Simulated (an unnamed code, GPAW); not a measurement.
# Calculated records

### An Al chain with an N atom on top of one atom: transmission at several levels

The cell holds 14 atoms: 13 Al and 1 N. Its edges and angles: a = 9.000 Å, b = 9.000 Å, c = 31.200 Å, α = 90.0°, β = 90.0°, γ = 90.0°. Regions: left lead, 6 atoms (6 Al); channel, 2 atoms (1 Al and 1 N); right lead, 6 atoms (6 Al). Vacuum lies along a and b. The structure is stacked along c, and the current runs across the ab planes.

| Quantity | Value |
| --- | --- |
| method | GPAW LCAO, PAW setups; Landauer transmission from Green's functions with principal layers (ASE), zero bias |
| program | GPAW 26.7.0 |
| settings of one run | DZP basis, PBE, grid spacing 0.18 Å, smearing width 0.1 eV, energies (-3, 3, 0.075) eV, broadening 0.0001 eV, 1×1×3 SCF mesh, 12 k-points along the leads, period 9.6 Å, temperature 500 K, bias (0.1, 0.2, 0.5, 1, 1.5, 2) V |
| cost | 8 runs, 13 min in all on 2 threads of Intel Xeon Platinum 8488C (Sapphire Rapids), shared host (the runs of this entry) |
| notes | The geometry was built from estimated bond lengths and not relaxed, so the numbers describe this model structure. The currents use the zero-bias T(E) throughout, which holds only while the bias is small against the distance to the nearest feature. |
| conductance | 1.00 G₀ |
| transmission at the Fermi level, mean of the spins | 1.02 |
| thermopower | about 0 (under 1.5 μV/K) |

In the dzp basis the junction conducts 1.00 G₀ at 500 K, with T = 1.02 a spin at the Fermi level; the sz basis reaches that conductance within 10 %. At the Fermi level two eigenchannels carry the current (0.85 and 0.17).

[Hosts, paths, dates, database ids (printed as entryN), source tags and the programs' standing remarks are cut or masked in the printed files.]
